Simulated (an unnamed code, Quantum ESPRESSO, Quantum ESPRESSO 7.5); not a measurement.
# Complex bands of MgSe, rock salt type, lattice constant set to 5.427 Å

Aim: how fast states decay in the gap of MgSe, rock salt type, lattice constant set to 5.427 Å.

Calculated with Quantum ESPRESSO 7.5; plane-wave DFT, LDA, GBRV ultrasoft pseudopotentials (cross-check by the unnamed code with PAW datasets).

The structure was built from a prototype and need not be the compound's stable phase.

**1. Set-up**

Symmetry: Fm-3m, No. 225, cubic system. The conventional cell has a = 5.427 Å, b = 5.427 Å, c = 5.427 Å, α = 90.00°, β = 90.00°, γ = 90.00°. Nearest to Mg lie 6 Se at 2.71 Å. Nearest to Se lie 6 Mg at 2.71 Å. Farther neighbours and most contacts between anions are not listed.

**2. Self-consistent run**

pwcond needs a cell whose third axis lies along the current and stands perpendicular to the other two.

The input, scf.in:

```
&control
  prefix = 'scf'
  outdir = './out'
  pseudo_dir = './pseudo'
  calculation = 'scf'
  tprnfor = .true.
/
&system
  ibrav = 0
  nat = 4
  ntyp = 2
  ecutwfc = 40
  ecutrho = 200
  occupations = 'fixed'
  nbnd = 20
/
&electrons
  conv_thr = 1e-09
  mixing_beta = 0.6
  electron_maxstep = 120
/
ATOMIC_SPECIES
  Mg  24.3050  mg_lda_v1.4.uspp.F.UPF
  Se  78.9710  se_lda_v1.uspp.F.UPF
CELL_PARAMETERS angstrom
  3.83746850149939 0.00000000000000 0.00000000000000
  0.00000000000000 3.83746850149939 0.00000000000000
  0.00000000000000 0.00000000000000 5.42700000000000
ATOMIC_POSITIONS crystal
  Mg  0.000000000000 0.000000000000 0.000000000000
  Se  0.500000000000 0.500000000000 0.000000000000
  Mg  0.500000000000 0.500000000000 0.500000000000
  Se  0.000000000000 0.000000000000 0.500000000000
K_POINTS automatic
  6 6 6 0 0 0
```

Launch:

```console
OMP_NUM_THREADS=1 mpirun -n 2 pw.x -nk 2 -in scf.in > scf.out
```

What it wrote:

```text
Program PWSCF v.7.5 starts
[citation notice left out]

     Parallel version (MPI & OpenMP), running on       2 processor cores
     Number of MPI processes:                 2
     Threads/MPI process:                     1

     MPI processes distributed on     1 nodes
[...]
Current dimensions of program PWSCF are:
     Max number of different atomic species (ntypx) = 10
     Max number of k-points (npk) =  40000
     Max angular momentum in pseudopotentials (lmaxx) =  4
     Found identity + ( -0.5000 -0.5000 -0.5000) symmetry
     This is a supercell, fractional translations are disabled
     Message from routine setup:
     using ibrav=0 with symmetry is DISCOURAGED, use correct ibrav instead

     K-points division:     npool     =       2
     Subspace diagonalization in iterative solution of the eigenvalue problem:
     a serial algorithm will be used

     G-vector sticks info
     --------------------
     sticks:   dense  smooth     PW     G-vecs:    dense   smooth      PW
     Sum         845     673    213                25787    18529    3059

     Using Slab Decomposition

     bravais-lattice index     =            0
     lattice parameter (alat)  =       7.2518  a.u.
     unit-cell volume          =     539.3194 (a.u.)^3
     number of atoms/cell      =            4
     number of atomic types    =            2
     number of electrons       =        32.00
     number of Kohn-Sham states=           20
     kinetic-energy cutoff     =      40.0000  Ry
     charge density cutoff     =     200.0000  Ry
     scf convergence threshold =      1.0E-09
     mixing beta               =       0.6000
     number of iterations used =            8  plain     mixing
     Exchange-correlation= SLA  PZ   NOGX NOGC
                           (   1   1   0   0   0   0   0)

     celldm(1)=   7.251764  celldm(2)=   0.000000  celldm(3)=   0.000000
     celldm(4)=   0.000000  celldm(5)=   0.000000  celldm(6)=   0.000000

     crystal axes: (cart. coord. in units of alat)
               a(1) = (   1.000000   0.000000   0.000000 )
               a(2) = (   0.000000   1.000000   0.000000 )
               a(3) = (   0.000000   0.000000   1.414214 )

     reciprocal axes: (cart. coord. in units 2 pi/alat)
               b(1) = (  1.000000  0.000000  0.000000 )
               b(2) = (  0.000000  1.000000  0.000000 )
               b(3) = (  0.000000  0.000000  0.707107 )

     PseudoPot. # 1 for Mg read from file:
     ./pseudo/mg_lda_v1.4.uspp.F.UPF
     Pseudo is Ultrasoft, Zval = 10.0
     Generated by new atomic code, or converted to UPF format
     Using radial grid of  821 points,  7 beta functions with:
                l(1) =   0
                l(2) =   0
                l(3) =   0
                l(4) =   1
                l(5) =   1
                l(6) =   2
                l(7) =   2
     Q(r) pseudized with  8 coefficients,  rinner =    1.200   1.200   1.200
                                                       1.200   1.200

     PseudoPot. # 2 for Se read from file:
     ./pseudo/se_lda_v1.uspp.F.UPF
     Pseudo is Ultrasoft + core correction, Zval =  6.0
     Generated by new atomic code, or converted to UPF format
     Using radial grid of  877 points,  6 beta functions with:
                l(1) =   0
                l(2) =   0
                l(3) =   1
                l(4) =   1
                l(5) =   2
                l(6) =   2
     Q(r) pseudized with  8 coefficients,  rinner =    1.300   1.300   1.300
                                                       1.300   1.300

     atomic species   valence    mass     pseudopotential
     Mg               10.00    24.30500     Mg( 1.00)
     Se                6.00    78.97100     Se( 1.00)

     16 Sym. Ops., with inversion, found

   Cartesian axes

     site n.     atom                  positions (alat units)
         1        Mg     tau(   1) = (   0.0000000   0.0000000   0.0000000  )
         2        Se     tau(   2) = (   0.5000000   0.5000000   0.0000000  )
         3        Mg     tau(   3) = (   0.5000000   0.5000000   0.7071068  )
         4        Se     tau(   4) = (   0.0000000   0.0000000   0.7071068  )

     number of k points=    40
                       cart. coord. in units 2pi/alat
        k(    1) = (   0.0000000   0.0000000   0.0000000), wk =   0.0092593
        k(    2) = (   0.0000000   0.0000000   0.1178511), wk =   0.0185185
        k(    3) = (   0.0000000   0.0000000   0.2357023), wk =   0.0185185
        k(    4) = (   0.0000000   0.0000000  -0.3535534), wk =   0.0092593
        k(    5) = (   0.0000000   0.1666667   0.0000000), wk =   0.0370370
        k(    6) = (   0.0000000   0.1666667   0.1178511), wk =   0.0740741
        k(    7) = (   0.0000000   0.1666667   0.2357023), wk =   0.0740741
        k(    8) = (   0.0000000   0.1666667  -0.3535534), wk =   0.0370370
        k(    9) = (   0.0000000   0.3333333   0.0000000), wk =   0.0370370
        k(   10) = (   0.0000000   0.3333333   0.1178511), wk =   0.0740741
[...]
k(   40) = (  -0.5000000  -0.5000000  -0.3535534), wk =   0.0092593

     Dense  grid:    25787 G-vectors     FFT dimensions: (  36,  36,  48)

     Smooth grid:    18529 G-vectors     FFT dimensions: (  30,  30,  45)

     Estimated max dynamical RAM per process >      77.44 MB

     Estimated total dynamical RAM >     148.59 MB

     Initial potential from superposition of free atoms

     starting charge      31.3995, renormalised to      32.0000
     Starting wfcs are   18 randomized atomic wfcs +    2 random wfcs

     total cpu time spent up to now is        1.6 secs

     per-process dynamical memory:    40.0 Mb

     Self-consistent Calculation

     iteration #  1     ecut=    40.00 Ry     beta= 0.60
     Davidson diagonalization with overlap
     ethr =  1.00E-02,  avg # of iterations =  5.5

     Threshold (ethr) on eigenvalues was too large:
     Diagonalizing with lowered threshold

     Davidson diagonalization with overlap
     ethr =  9.29E-04,  avg # of iterations =  1.3

     total cpu time spent up to now is        4.4 secs

     total energy              =    -336.81309778 Ry
     estimated scf accuracy    <       0.29469198 Ry

     iteration #  2     ecut=    40.00 Ry     beta= 0.60
[...]
total energy              =    -336.87764931 Ry
     estimated scf accuracy    <       0.01575172 Ry

     iteration #  3     ecut=    40.00 Ry     beta= 0.60
[...]
total energy              =    -336.87911932 Ry
     estimated scf accuracy    <       0.00123584 Ry

     iteration #  4     ecut=    40.00 Ry     beta= 0.60
[...]
total energy              =    -336.87917214 Ry
     estimated scf accuracy    <       0.00003293 Ry

     iteration #  5     ecut=    40.00 Ry     beta= 0.60
[...]
total energy              =    -336.87918466 Ry
     estimated scf accuracy    <       0.00000090 Ry

     iteration #  6     ecut=    40.00 Ry     beta= 0.60
[...]
total energy              =    -336.87918507 Ry
     estimated scf accuracy    <       0.00000004 Ry

     iteration #  7     ecut=    40.00 Ry     beta= 0.60
[...]
End of self-consistent calculation

          k = 0.0000 0.0000 0.0000 (  2301 PWs)   bands (ev):

   -68.4727 -68.4725 -35.9057 -35.9037 -35.9037 -35.9023 -35.9023 -35.9022
    -6.9582  -5.4833   1.7573   4.2864   4.2864   6.1122   6.1127   6.1127
     7.7837   8.5758   9.9684  13.4806

          k = 0.0000 0.0000 0.1179 (  2309 PWs)   bands (ev):

   -68.4727 -68.4725 -35.9055 -35.9036 -35.9036 -35.9025 -35.9024 -35.9024
    -6.8766  -5.6060   1.9477   4.3773   4.3773   5.4342   5.9391   5.9391
     8.0744   9.3552  10.1003  12.9419

          k = 0.0000 0.0000 0.2357 (  2312 PWs)   bands (ev):

   -68.4727 -68.4726 -35.9048 -35.9034 -35.9034 -35.9031 -35.9026 -35.9026
    -6.6441  -5.9179   2.4843   4.3206   4.6407   4.6407   5.5217   5.5217
     8.9007  10.4929  10.5132  11.9919

          k = 0.0000 0.0000-0.3536 (  2348 PWs)   bands (ev):

   -68.4726 -68.4726 -35.9040 -35.9040 -35.9030 -35.9030 -35.9030 -35.9030
    -6.3002  -6.3002   3.2983   3.2983   5.0452   5.0452   5.0452   5.0452
    10.0726  10.0726  11.1348  11.1348

          k = 0.0000 0.1667 0.0000 (  2315 PWs)   bands (ev):

   -68.4727 -68.4725 -35.9054 -35.9041 -35.9036 -35.9029 -35.9024 -35.9023
    -6.7974  -5.4723   1.9795   3.3234   4.4490   4.7840   5.7492   6.0862
     8.5417   9.7694  11.1104  12.9590

          k = 0.0000 0.1667 0.1179 (  2316 PWs)   bands (ev):

   -68.4727 -68.4725 -35.9053 -35.9039 -35.9035 -35.9032 -35.9024 -35.9024
    -6.7209  -5.5763   2.0085   3.5986   4.2258   4.5340   5.9393   5.9397
     8.7858   9.9051  11.2245  13.1998

[...]
highest occupied, lowest unoccupied level (ev):     6.1127    7.7837

!    total energy              =    -336.87918510 Ry
     estimated scf accuracy    <          9.1E-11 Ry

     The total energy is the sum of the following terms:
     one-electron contribution =    -202.33772523 Ry
     hartree contribution      =     104.28976178 Ry
     xc contribution           =     -91.72850101 Ry
     ewald contribution        =    -147.10272064 Ry

     convergence has been achieved in   7 iterations

     Forces acting on atoms (cartesian axes, Ry/au):

     atom    1 type  1   force =     0.00000000    0.00000000    0.00000000
     atom    2 type  2   force =     0.00000000    0.00000000    0.00000000
     atom    3 type  1   force =     0.00000000    0.00000000    0.00000000
     atom    4 type  2   force =     0.00000000    0.00000000    0.00000000

     Total force =     0.000000     Total SCF correction =     0.000000

[...]
=------------------------------------------------------------------------------=
   JOB DONE.
=------------------------------------------------------------------------------=
```

The job ended after 13 s (2 MPI ranks of Intel Xeon Platinum 8488C (Sapphire Rapids), shared host; peak memory 0.17 GiB; 26 s of CPU time).

Numbers from this step:

```
free energy                          : -4583.4748 eV
valence top, on the run's zero       : 6.113 eV
conduction bottom, on the run's zero : 7.784 eV
gap by band count                    : 1.671 eV
```

The program's own clock; routines nest. Time by routine:

```tsv
routine	wall time (s)	calls
PWSCF	12.67	1
electrons	10.73	1
c_bands	8.19	8
cegterg	6.7	160
h_psi	5.02	801
fftw	4.01	20780
vloc_psi	3.94	801
sum_band	1.89	8
init_run	1.36	1
calbec	0.8	1041
newd	0.68	8
hinit0	0.67	1
h_psi:calbec	0.56	801
add_vuspsi	0.46	801
```

The run needed 7 iterations to bring the estimated error under 1e-09 Ry.

[end of part 1 of 3]

[Logs are printed without paths, hosts, clocks, repeated set-up lines and the standing remarks that a program may print on its own settings, such as how far it seeks lower states.]

[Hosts, paths, dates, database ids (printed as entryN), source tags and the programs' standing remarks are cut or masked in the printed files.]

[Maps of the electrostatic potential energy from the unnamed code leave out the sawtooth potential of an applied field or a dipole correction, so their vacuum need not be flat; planar profiles and work functions include it.]
